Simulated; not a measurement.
# From PBE to G0W0: C3N4 (graphitic carbon nitride, triazine, flat)

Wanted: the gap of C3N4 (graphitic carbon nitride, triazine, flat) with a many-body correction, and the time that it takes.

Main program and level: unnamed code; PBE, then G0W0 on it, plane waves, PAW.

### Step 1. The starting structure

The cell holds 7 atoms: 3 C and 4 N. Its edges and angles: a = 4.780 Å, b = 4.780 Å, c = 27.200 Å, α = 90.0°, β = 90.0°, γ = 120.0°. Vacuum lies along c.

As a file:

```xyz
7
Lattice="4.7800 0.0000 0.0000 -2.3900 4.1396 0.0000 0.0000 0.0000 27.2000" Properties=species:S:1:pos:R:3
C    -1.1950    3.4497   13.6000
C     2.3900    1.3799   13.6000
C     1.1950    3.4497   13.6000
N     1.1950    0.6899   13.6000
N     0.0000    2.7597   13.6000
N     3.5850    0.6899   13.6000
N     2.3900    2.7597   13.6000
```

The start is a generated structure, not a measured one. The Coulomb interaction is cut off across the vacuum.

### Step 2. Relaxing the structure

The structure is relaxed first.

This step: DFT, PBE, plane waves, PAW; PAW set soft_1.

input.yaml reads:

```yaml
crystal:
  lattice:
    - [4.78, 0.0, 0.0]
    - [-2.39, 4.1396014301, 0.0]
    - [0.0, 0.0, 27.2]
  atoms:
    - { symbol: C, position: [0.1666666667, 0.8333333333, 0.5] }
    - { symbol: C, position: [0.6666666667, 0.3333333333, 0.5] }
    - { symbol: C, position: [0.6666666667, 0.8333333333, 0.5] }
    - { symbol: "N", position: [0.3333333333, 0.1666666667, 0.5] }
    - { symbol: "N", position: [0.3333333333, 0.6666666667, 0.5] }
    - { symbol: "N", position: [0.8333333333, 0.1666666667, 0.5] }
    - { symbol: "N", position: [0.8333333333, 0.6666666667, 0.5] }
  periodic: [true, true, false]
kpoints:
  mp_grid: { grid: [6, 6, 1] }
hamiltonian:
  xc: pbe
  pseudopotentials: { kind: paw, paw: { folder: soft_1 } }
scf:
  occupations: { method: fermi_dirac, width: 0.02 }
relax:
  f_tol: 0.01
  max_steps: 100
  cell: {}
output:
  write_density: true
  write_potential: true
  elf: true
  volumetric_format: npy
```

The run is started by

```console
$ dft run input.yaml --threads 4 --pin off --max-ram 17510MiB --backend cpu --events-out ev --progress --plain --runs-dir out
```

Numbers of over 12 decimals in the logs are rounded to 6 here.

What it wrote:

```text
Engine: dft, aarch64-unknown-linux-gnu
Pseudopotentials: kind: paw
Pseudopotential: C, paw, valence charge 4, recommended cutoff 420 eV (normal), soft_1/C.paw
Pseudopotential: N, paw, valence charge 5, recommended cutoff 420 eV (normal), soft_1/N.paw
Functional definition: PBE
  parameter kappa = 0.804
  parameter beta = 0.066725
  exchange = pbe_x(kappa = kappa, mu = beta*pi^2/3)
  correlation = pbe_c(beta = beta)
Crystal: 7 atoms, lattice volume = 538.214 Å³
Basis set: ecut = 420 eV, 10381 PW (Γ), exchange–correlation on 64×64×384 points (8 copies of the dense FFT grid, shifted against one another)
Bands: 23, of which v1, the nominal top of the filled ones, is band 16 counted from 1 (15 counted from 0)
Symmetry: 12 space group operations
Space group: P-6m2 (ITA 187), of the structure as read, at distance tolerance 8.1e-5 Å
k-points: 7 of 36 (time reversal used)
Non-local potential: C, projectors of the file, l = 0: 2, l = 1: 2, l = 2: 1
Non-local potential: N, projectors of the file, l = 0: 2, l = 1: 2, l = 2: 1
PAW form: soft (Blöchl's): semilocal exchange-correlation on the pseudo side does not see the compensation charge
PAW one-centre angular grid: C, 110 points (default); XC on 64 Gauss nodes
PAW one-centre angular grid: N, 110 points (default); XC on 64 Gauss nodes
Initial density: superposition of atomic densities (neutral atoms: chi_scale 0, normalization atom)
Initial wavefunctions: pseudopotential atomic-orbital guess
Functional: x = pbe(κ = 0.804, μ = 0.219515), c = pbe(β = 0.066725)
SCF iter   1: F=—  HF=-2289.539065 eV  |F-HF|=—  |Δ(HF+E_count)|=         —  Δρ=5.19e-2  dr2=1.31e1  ethr=3.10e-3  ⟨swp⟩=11.3  Hψ=1176  notcnv=0
preconditioner: auto → Resta (q_TF=auto, 1.704 Å⁻¹)  ε∞=1.3  [insulator: Δε(μ)=2.880 eV  Ē_g=16.207 eV  σ=0.020 eV  W_gap=1.00  n_scr=56 (ndim 8)  ℏωp=9.1 eV  f_vac=0.833  D(μ)=0.00/eV (n_scr^D=0)  ε∞_Penn≈1.3  vacuum switching on, ρ_ref=1.9e-2 e/Å³]
SCF iter   2: F=—  HF=-2286.380900 eV  |F-HF|=—  |Δ(HF+E_count)|=    3.16e0  Δρ=3.28e-2  dr2=4.10e0  ethr=3.10e-3  ⟨swp⟩=4.6  Hψ=494  notcnv=0  defer=15
SCF iter   3: F=—  HF=-2285.519103 eV  |F-HF|=—  |Δ(HF+E_count)|=   8.62e-1  Δρ=1.15e-2  dr2=5.09e-1  ethr=3.10e-3  ⟨swp⟩=3.4  Hψ=396  notcnv=0  defer=12
SCF iter   4: F=—  HF=-2285.409690 eV  |F-HF|=—  |Δ(HF+E_count)|=   1.09e-1  Δρ=4.71e-3  dr2=6.38e-2  ethr=1.59e-3  ⟨swp⟩=2.9  Hψ=329  notcnv=0  defer=12
SCF iter   5: F=—  HF=-2285.399273 eV  |F-HF|=—  |Δ(HF+E_count)|=   1.04e-2  Δρ=1.34e-3  dr2=2.96e-3  ethr=1.99e-4  ⟨swp⟩=3.3  Hψ=356  notcnv=0  defer=12
SCF iter   6: F=—  HF=-2285.399771 eV  |F-HF|=—  |Δ(HF+E_count)|=   4.97e-4  Δρ=2.39e-4  dr2=1.21e-4  ethr=9.26e-6  ⟨swp⟩=3.0  Hψ=306  notcnv=0  defer=12
SCF iter   7: F=—  HF=-2285.399821 eV  |F-HF|=—  |Δ(HF+E_count)|=   5.08e-5  Δρ=3.02e-5  dr2=2.51e-6  ethr=3.78e-7  ⟨swp⟩=2.3  Hψ=277  notcnv=0  defer=12
SCF iter   8: F=—  HF=-2285.399968 eV  |F-HF|=—  |Δ(HF+E_count)|=   1.47e-4  Δρ=8.21e-6  dr2=1.95e-7  ethr=7.85e-9  ⟨swp⟩=3.1  Hψ=346  notcnv=0  defer=12
SCF iter   9: F=-2285.399968 eV  HF=-2285.399968 eV  |F-HF|=1.21e-9  |Δ(HF+E_count)|=   5.31e-8  Δρ=8.51e-7  dr2=1.85e-9  ethr=3.13e-10  ⟨swp⟩=11.9  Hψ=1251  notcnv=0
SCF 1 converged in 9 iterations: F = -2285.399968 eV  dr2 = 1.85e-9
  greatest PAW one-centre occupation: 0.806 electrons in one spin orbital (limit 2), on the N atom at site 5 (counted from 0), in its partial waves of l = 0
relax step   1: F+E_penalty+E_count = -2285.39996833 eV  Δ(F+E_penalty+E_count) = +0.000e0 eV  max|allowed force component| = 6.611e0 eV/Å  Δτ_max = 0.0000 Å  P = -3.310 N/m  Ω = 538.214 Å³  fix = [c, alpha, beta]  reactions: c -0.000 N/m  (9 SCF iters, dr2 threshold 1.00e-7 eV, accepted)
[...]
relax step   2: F+E_penalty+E_count = -2286.10269854 eV  Δ(F+E_penalty+E_count) = -7.027e-1 eV  max|allowed force component| = 2.780e0 eV/Å  Δτ_max = 0.0461 Å  P = -0.921 N/m  Ω = 534.765 Å³  energy of the carried Pulay correction = +1.067e-3 eV  fix = [c, alpha, beta]  reactions: c -0.000 N/m  (7 SCF iters, dr2 threshold 7.00e-7 eV, accepted)
[...]
relax step   3: F+E_penalty+E_count = -2286.25833168 eV  Δ(F+E_penalty+E_count) = -1.556e-1 eV  max|allowed force component| = 1.431e-1 eV/Å  Δτ_max = 0.0344 Å  P = +0.788 N/m  Ω = 536.170 Å³  energy of the carried Pulay correction = +6.316e-4 eV  fix = [c, alpha, beta]  reactions: c +0.000 N/m  (7 SCF iters, dr2 threshold 7.00e-7 eV, accepted)
[...]
relax step   4: F+E_penalty+E_count = -2286.25931578 eV  Δ(F+E_penalty+E_count) = -9.841e-4 eV  max|allowed force component| = 1.088e-1 eV/Å  Δτ_max = 0.0007 Å  P = -0.300 N/m  Ω = 539.386 Å³  energy of the carried Pulay correction = -3.608e-4 eV  fix = [c, alpha, beta]  reactions: c -0.000 N/m  (6 SCF iters, dr2 threshold 7.00e-7 eV, accepted)
[...]
relax step   5: F+E_penalty+E_count = -2286.26000087 eV  Δ(F+E_penalty+E_count) = -6.851e-4 eV  max|allowed force component| = 1.719e-2 eV/Å  Δτ_max = 0.0012 Å  P = +0.005 N/m  Ω = 538.524 Å³  energy of the carried Pulay correction = -9.556e-5 eV  fix = [c, alpha, beta]  reactions: c +0.000 N/m  (4 SCF iters, dr2 threshold 7.00e-7 eV, accepted)
[...]
relax step   6: F+E_penalty+E_count = -2286.25999340 eV  Δ(F+E_penalty+E_count) = +7.473e-6 eV  max|allowed force component| = 3.698e-4 eV/Å  Δτ_max = 0.0004 Å  P = -0.001 N/m  Ω = 538.590 Å³  energy of the carried Pulay correction = -1.158e-4 eV  fix = [c, alpha, beta]  reactions: c -0.000 N/m  (4 SCF iters, dr2 threshold 1.85e-8 eV, accepted)
[...]
relax step   7: F+E_penalty+E_count = -2286.26007215 eV  Δ(F+E_penalty+E_count) = -7.875e-5 eV  max|allowed force component| = 4.256e-4 eV/Å  Δτ_max = 0.0000 Å  P = +0.003 N/m  Ω = 538.590 Å³  fix = [c, alpha, beta]  reactions: c +0.000 N/m  stress off target by 2.62e-3 N/m on what of the cell is left free  SCF on the basis re-selected at this cell (its energy is not comparable with the rows above)  (7 SCF iters)
basis re-selected at this cell: Δ(F+E_penalty+E_count) = -7.875e-5 eV, ΔP = +0.003 N/m vs the last step (what re-selecting the basis moved, of the pressure what is left beyond the Pulay correction that the steps carried, after the strain that the cell walked since its last selection, with what the two solves' SCF thresholds leave and, on support functions, any second-order correction that the steps lacked; it is no m [...]
WARN: The output density's exchange-correlation potential varies sharply where the density is thin. Do not read a vacuum level from v_tot or v_xc, or from such a field of the output density. On a cell that repeats whose density bears no net charge and no dipole along the vacuum's axis use v_es (v_loc + v_h of the components); under efield.dipole_correction with no amplitude use v_es + v_field, which holds any externa [...]
SCF converged after 7 iterations
an eigenvalue changed by more than its tolerance at an iteration that met the thresholds in force, so the SCF went on 2 times, its first undamped step at iteration 6: the last check found none over its tolerance
Free energy (F): -2286.260072 eV
Harris-Foulkes:  -2286.260072 eV  (|F-HF|=2.73e-11)
Internal energy: -2286.260072 eV  (E = F + TS)
E sigma→0 (E₀):  -2286.260072 eV
Fermi energy:    -3.696658 eV
--- Per-component energies (eV) ---
  E_band       = -456.148482
  E_kinetic    = 780.592154
  E_local      = -30492.487576  (includes V_loc(G=0)·N_el)
  E_nonlocal   = 210.213672
  E_hartree    = 14809.396589
  E_xc         = -373.412309
  E_vxc        = -467.716157  (∫ρ·V_xc dr)
  E_paw        = -813.223536  (= ΣΔE_a)
  E_vpaw       = -105.547557  (= ΣTr[D̂ρ^β])
  E_aug_tail   = 0.003841  (compensation charges beyond the density's cutoff)
  E_ewald      = 13592.657093
  E_smearing   = -0.000000  (= −TS)
  E_closure    = 0.000000  (closes the sum)
  Σ components = -2286.260072   (vs F -2286.260072, Δ=0.00e0)
--- Forces (eV/Å), atoms counted from 1 ---
  atom   1  C      0.00033140     0.00019133     0.00000000
  atom   2  C      0.00000000    -0.00038267    -0.00000000
  atom   3  C     -0.00033140     0.00019133    -0.00000000
  atom   4  N      0.00036856    -0.00021279     0.00000000
  atom   5  N     -0.00000000     0.00042558     0.00000000
  atom   6  N     -0.00036856    -0.00021279    -0.00000000
  atom   7  N      0.00000000     0.00000000     0.00000000
  max |Σ_I F_I| component: 7.86e-16 eV/Å
--- 2D stress c σ (N/m, compression-positive) ---
        0.002618      -0.000000      -0.000000
       -0.000000       0.002618      -0.000000
       -0.000000      -0.000000       0.000000
  P = ½ c Tr σ = 0.0026 N/m
--- Band table (eV; the first three rows and the last of 7) ---
  k-point 0: bands = [... 12 lower, -8.1517, -7.1652, -4.5161, -4.5161, -2.8775, -2.8775, -0.9306 (-0.9306°), -0.2200 (-0.2258°), ... 3 higher]
  k-point 1: bands = [... 12 lower, -8.2134, -6.8902, -5.0596, -4.6233, -2.6931, -2.3839, -0.6881 (-0.6882°), 0.0232 (0.0174°), ... 3 higher]
  k-point 2: bands = [... 12 lower, -8.3288, -6.7323, -6.3939, -4.8440, -2.3145, -1.3321, 0.0145 (0.0145°), 0.7474 (0.7419°), ... 3 higher]
  k-point 6: bands = [... 12 lower, -7.9723, -7.9235, -6.2084, -5.5847, -2.4982, 0.0334, 1.6237 (1.6237°), 1.7952 (1.7951°), ... 3 higher]
  ° read free of the cell's end (the report's vacuum.weakly_bound_levels)
--- Relaxed structure (6 steps of the walk, 6 accepted, 1 SCFs on fresh bases) ---
  F+E_penalty+E_count = -2286.26007215 eV   max|allowed force component| = 4.256e-4 eV/Å   (the final SCF, on the basis selected at the relaxed cell)
  cell:  # Å, volume = 538.5901 Å³
    - [4.781668, 0, 0]
    - [-2.390834, 4.141046, 0]
    - [0, 0, 27.2]
  atoms:
    - { symbol: C, position: [0.186525, 0.843262, 0.5] }
    - { symbol: C, position: [0.656738, 0.313475, 0.5] }
    - { symbol: C, position: [0.656738, 0.843262, 0.5] }
    - { symbol: N, position: [0.336804, 0.163196, 0.5] }
    - { symbol: N, position: [0.336804, 0.673607, 0.5] }
    - { symbol: N, position: [0.826393, 0.163196, 0.5] }
    - { symbol: N, position: [0.833333, 0.666667, 0.5] }
```

The job ended after 15 s (4 threads of Arm Neoverse V1, shared host; peak memory 0.71 GiB; 54 s of CPU time).

Relaxation path:

| step | energy less that of the first step (eV) | largest force component (eV/Å) | volume (Å³) |
| --- | --- | --- | --- |
| 1 | 0.0000 | 6.6114 | 538.21 |
| 2 | -0.7027 | 2.7804 | 534.77 |
| 3 | -0.8584 | 0.1431 | 536.17 |
| 4 | -0.8593 | 0.1088 | 539.39 |
| 5 | -0.8600 | 0.0172 | 538.52 |
| 6 | -0.8600 | 0.0004 | 538.59 |
| 7* | -0.8601 | 0.0004 | 538.59 |

Relaxation steps marked * repeat the geometry before them on a plane-wave basis chosen anew for their cell, so energy and pressure can jump there.

The run keeps the 12 symmetry operations that it works with, so distortions that break them were not tested.

| cell as run | before | after | change |
| --- | --- | --- | --- |
| a (Å) | 4.780 | 4.782 | +0.0 % |
| b (Å) | 4.780 | 4.782 | +0.0 % |

The atoms that moved most (Å, along periodic axes as changes of fractional coordinates times the final cell, across vacuum about the mean position):

| atom | dx | dy | dz | length |
| --- | --- | --- | --- | --- |
| C3 | -0.071 | 0.041 | 0.000 | 0.082 |
| C1 | 0.071 | 0.041 | 0.000 | 0.082 |
| C2 | 0.000 | -0.082 | 0.000 | 0.082 |
| N6 | -0.025 | -0.014 | 0.000 | 0.029 |
| N4 | 0.025 | -0.014 | 0.000 | 0.029 |
| N5 | 0.000 | 0.029 | 0.000 | 0.029 |

The program's warnings for this run: xc potential rough in thin density.

### Step 3. The PBE band structure

Levels along a band path and on the mesh show where this functional puts the band edges.

The cell differs from the one that the last finished run ended in (c 27.200 → 23.200 Å).

input.yaml reads:

```yaml
crystal:
  lattice:
    - [4.7816677628, 0.0, 0.0]
    - [-2.3908338814, 4.141045755, 0.0]
    - [0.0, 0.0, 23.2]
  atoms:
    - { symbol: C, position: [0.1865246384, 0.8432623192, 0.5] }
    - { symbol: C, position: [0.6567376808, 0.3134753616, 0.5] }
    - { symbol: C, position: [0.6567376808, 0.8432623192, 0.5] }
    - { symbol: "N", position: [0.3368037031, 0.1631962969, 0.5] }
    - { symbol: "N", position: [0.3368037031, 0.6736074062, 0.5] }
    - { symbol: "N", position: [0.8263925938, 0.1631962969, 0.5] }
    - { symbol: "N", position: [0.8333333333, 0.6666666667, 0.5] }
  periodic: [true, true, false]
kpoints:
  mp_grid: { grid: [6, 6, 1] }
  band_path:
    path:
      - [0, 0, 0]
      - [0.5, 0, 0]
      - [0.3333333333333, 0.3333333333333, 0]
      - [0, 0, 0]
    npoints: 10
hamiltonian:
  xc: pbe
  pseudopotentials: { kind: paw, paw: { folder: soft_1 } }
scf:
  occupations: { method: fermi_dirac, width: 0.02 }
  n_extra_bands: 6
output:
  eigenvalues: true
  forces: true
  stress: true
  write_density: true
  write_potential: true
  elf: true
  volumetric_format: npy
```

What it wrote:

```text
[...]
Crystal: 7 atoms, lattice volume = 459.386 Å³
Basis set: ecut = 420 eV, 8879 PW (Γ), exchange–correlation on 64×64×320 points (8 copies of the dense FFT grid, shifted against one another)
Bands: 22, of which v1, the nominal top of the filled ones, is band 16 counted from 1 (15 counted from 0)
Symmetry: 12 space group operations
[...]
k-points: 7 of 36 (time reversal used)
[...]
SCF iter   1: F=—  HF=-2290.585877 eV  |F-HF|=—  |Δ(HF+E_count)|=         —  Δρ=5.71e-2  dr2=1.31e1  ethr=3.10e-3  ⟨swp⟩=11.4  Hψ=1163  notcnv=0
[...]
SCF iter   9: F=-2286.260259 eV  HF=-2286.260259 eV  |F-HF|=7.45e-9  |Δ(HF+E_count)|=   9.05e-8  Δρ=2.66e-6  dr2=1.84e-8  ethr=3.13e-10  ⟨swp⟩=25.1  Hψ=1940  notcnv=0
SCF 1 converged in 9 iterations: F = -2286.260259 eV  dr2 = 1.84e-8
[...]
NSCF: frozen V_eff on 31 k-points
[...]
SCF converged after 9 iterations
Free energy (F): -2286.260259 eV
[...]
Internal energy: -2286.260259 eV  (E = F + TS)
E sigma→0 (E₀):  -2286.260259 eV
Fermi energy:    -3.696714 eV
[...]
--- Forces (eV/Å), atoms counted from 1 ---
  atom   1  C      0.00028245     0.00016307     0.00000000
  atom   2  C     -0.00000000    -0.00032614     0.00000000
  atom   3  C     -0.00028245     0.00016307     0.00000000
  atom   4  N      0.00034800    -0.00020092     0.00000000
  atom   5  N     -0.00000000     0.00040184     0.00000000
  atom   6  N     -0.00034800    -0.00020092     0.00000000
  atom   7  N      0.00000000     0.00000000     0.00000000
  max |Σ_I F_I| component: 6.66e-16 eV/Å
--- 2D stress c σ (N/m, compression-positive) ---
        0.003068       0.000000       0.000000
        0.000000       0.003068       0.000000
        0.000000       0.000000       0.000000
  P = ½ c Tr σ = 0.0031 N/m
--- Band table (eV; the first three rows and the last of 7) ---
  k-point 0: bands = [... 12 lower, -8.1519, -7.1654, -4.5162, -4.5162, -2.8775, -2.8775, -0.9303 (-0.9306°), -0.2100 (-0.2248°), ... 2 higher]
  k-point 1: bands = [... 12 lower, -8.2134, -6.8902, -5.0596, -4.6234, -2.6931, -2.3840, -0.6878 (-0.6882°), 0.0332 (0.0184°), ... 2 higher]
  k-point 2: bands = [... 12 lower, -8.3288, -6.7324, -6.3940, -4.8442, -2.3145, -1.3321, 0.0148 (0.0145°), 0.7570 (0.7429°), ... 2 higher]
  k-point 6: bands = [... 12 lower, -7.9724, -7.9236, -6.2084, -5.5848, -2.4982, 0.0333, 1.6237 (1.6237°), 1.7953 (1.7951°), ... 2 higher]
  ° read free of the cell's end (the report's vacuum.weakly_bound_levels)
```

The job ended after 6 s (4 threads; peak memory 0.66 GiB).

The column dr2 measures how far the density is from self-consistency, as an energy; F and HF (Harris–Foulkes) agree once it is small.

Numbers from this step:

* filled bands: 16
* gap: 1.639 eV
* valence top at: Γ
* conduction bottom at: Γ
* least direct gap: 1.639 eV
* cell height: 23.20 Å
* thickness between outer atoms: 0 Å
* ionisation potential (top face): 4.516 eV
* electron affinity (top face): 2.877 eV

Over mesh and path the gap is 1.639 eV, direct, at k = Γ. The program's warnings for this run: xc potential rough in thin density.

The electronic bands at the labelled points (eV, zero at the top of the highest nominally filled band):

| point | band 13 | band 14 | band 15 | band 16 | band 17 | band 18 | band 19 | band 20 |
| --- | --- | --- | --- | --- | --- | --- | --- | --- |
| Γ | -3.64 | -2.65 | 0.00 | 0.00 | 1.64 | 1.64 | 3.59 | 4.31 |
| halfway | -3.76 | -2.27 | -1.15 | -0.22 | 2.01 | 2.64 | 4.13 | 4.85 |
| M | -3.87 | -3.04 | -2.19 | -0.44 | 2.40 | 3.80 | 5.43 | 5.94 |
| halfway | -4.07 | -3.03 | -1.91 | -0.75 | 2.17 | 4.18 | 5.65 | 6.10 |
| K | -3.46 | -3.41 | -1.69 | -1.07 | 2.02 | 4.55 | 6.14 | 6.31 |
| halfway | -3.90 | -2.14 | -1.37 | -0.39 | 1.99 | 3.00 | 4.30 | 5.03 |
| Γ | -3.64 | -2.65 | 0.00 | 0.00 | 1.64 | 1.64 | 3.59 | 4.31 |

ELF in the ca plane at fractional y = 0.163, with atoms of N within 0.2 Å of it. It is the smooth field of the valence electrons, not physical close to the nuclei.

Ten even steps from '0' (0.00) to '9' (0.89), each cell a mean:
```
00000000000000000025899996200000000000000000
00000000000000000136874686310000000000000000
00000000000000000025752575200000000000000000
00000000000000000013688863100000000000000000
00000000000000000002567752000000000000000000
00000000000000000002466642000000000000000000
00000000000000000013688863100000000000000000
00000000000000000024764674200000000000000000
00000000000000000136862586310000000000000000
00000000000000000026898996310000000000000000
00000000000000000013688863100000000000000000
00000000000000000000112110000000000000000000
00000000000000000001356541000000000000000000
```
Columns run along c (16.0 Å, from fractional 0.16 to 0.84 of the cell), rows up along a (4.8 Å). Atoms in or near the plane, at fractional coordinates: N at (0.50, 0.34), N at (0.50, 0.83).

Valence density in the ca plane at fractional y = 0.163, with atoms of N within 0.2 Å of it. It is the smooth field of the valence electrons, not physical close to the nuclei.

Values in e/Å³, 7 rows by 16 columns, each cell a mean:
```
0.0 0.0 0.0 0.0 0.0 0.0 0.0 0.9 2.0 0.1 0.0 0.0 0.0 0.0 0.0 0.0
0.0 0.0 0.0 0.0 0.0 0.0 0.0 1.1 2.2 0.1 0.0 0.0 0.0 0.0 0.0 0.0
0.0 0.0 0.0 0.0 0.0 0.0 0.0 0.5 0.9 0.1 0.0 0.0 0.0 0.0 0.0 0.0
0.0 0.0 0.0 0.0 0.0 0.0 0.0 0.7 1.4 0.1 0.0 0.0 0.0 0.0 0.0 0.0
0.0 0.0 0.0 0.0 0.0 0.0 0.0 1.2 2.5 0.1 0.0 0.0 0.0 0.0 0.0 0.0
0.0 0.0 0.0 0.0 0.0 0.0 0.0 0.5 1.0 0.1 0.0 0.0 0.0 0.0 0.0 0.0
0.0 0.0 0.0 0.0 0.0 0.0 0.0 0.2 0.3 0.0 0.0 0.0 0.0 0.0 0.0 0.0
```
Columns run along c (16.0 Å, from fractional 0.16 to 0.84 of the cell), rows up along a (4.8 Å). Atoms in or near the plane, at fractional coordinates: N at (0.50, 0.34), N at (0.50, 0.83).

(Part 1 of 2 ends here.)

[Paths, hosts, dates, memory and timing lines, banners, echoed tables and standing remarks are left out of the program output.]

[Logs are printed without paths, hosts, clocks, repeated set-up lines and the standing remarks that a program may print on its own settings, such as how far it seeks lower states.]

[Runs of the session that timed out or met a known fault of the program may be left out.]

[Cells called generated may have been cut or substituted from an entry of the Crystallography Open Database or the Materials Project.]

[Hosts, paths, dates, database ids (printed as entryN), source tags and the programs' standing remarks are cut or masked in the printed files.]
